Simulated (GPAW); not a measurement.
Computed results, one entry a study.

```xyz
8
Lattice="6.050 0.000 0.000 -3.025 5.240 0.000 0.000 0.000 16.679" Properties=species:S:1:pos:R:3 subject="STM contrast on CrCl3 monolayer" method="GPAW, PAW setups; slab in vacuum (and 1 further level or step)" program="GPAW 26.7.0" settings_of_one_run="mode pw, cutoff 400 eV, PBE, k mesh (6, 6), fermi-dirac smearing, smearing width 0.05 eV, nbands 160, dipole on, probe 4.8 Å, height 3 Å, vac 7 Å, STM (-1, 1) V, collinear spin, starting moments 0 0 0 3 3 0 0 0 μB" cost="3 runs, 54 min in all on 1 thread of Arm Neoverse V1, shared host (the runs of this entry)" notes="The images are of Tersoff-Hamann type: an s-wave tip, no tip-sample forces, heights closer than in a microscope. One magnetic start was tried; another order may lie lower. The layer’s cell and atoms come from the relaxation; spin-orbit coupling and temperature are left out." work_function_upper_and_lower_face_fermi_level_placed_in_the_gap_by_the_smearing="5.914 and 5.921 eV" ionisation_energy_from_the_upper_face_highest_filled_level_on_the_mesh="6.76 eV" electron_affinity_from_the_upper_face_lowest_empty_kohn_sham_level_on_the_mesh="5.01 eV" dipole_along_the_normal="0.00153 e Å" corrugation_at_minus_1_v="0.463 Å" corrugation_at_1_v="0.512 Å"
Cl    3.875    0.000    7.000
Cl   -1.938    3.356    7.000
Cl    1.088    1.884    7.000
Cr    0.000    3.493    8.340
Cr    3.025    1.747    8.340
Cl    2.175    0.000    9.679
Cl   -1.088    1.884    9.679
Cl    1.938    3.356    9.679
```

[Logs are printed without paths, hosts, clocks, repeated set-up lines and the standing remarks that a program may print on its own settings, such as how far it seeks lower states.]

[Hosts, paths, dates, database ids (printed as entryN), source tags and the programs' standing remarks are cut or masked in the printed files.]
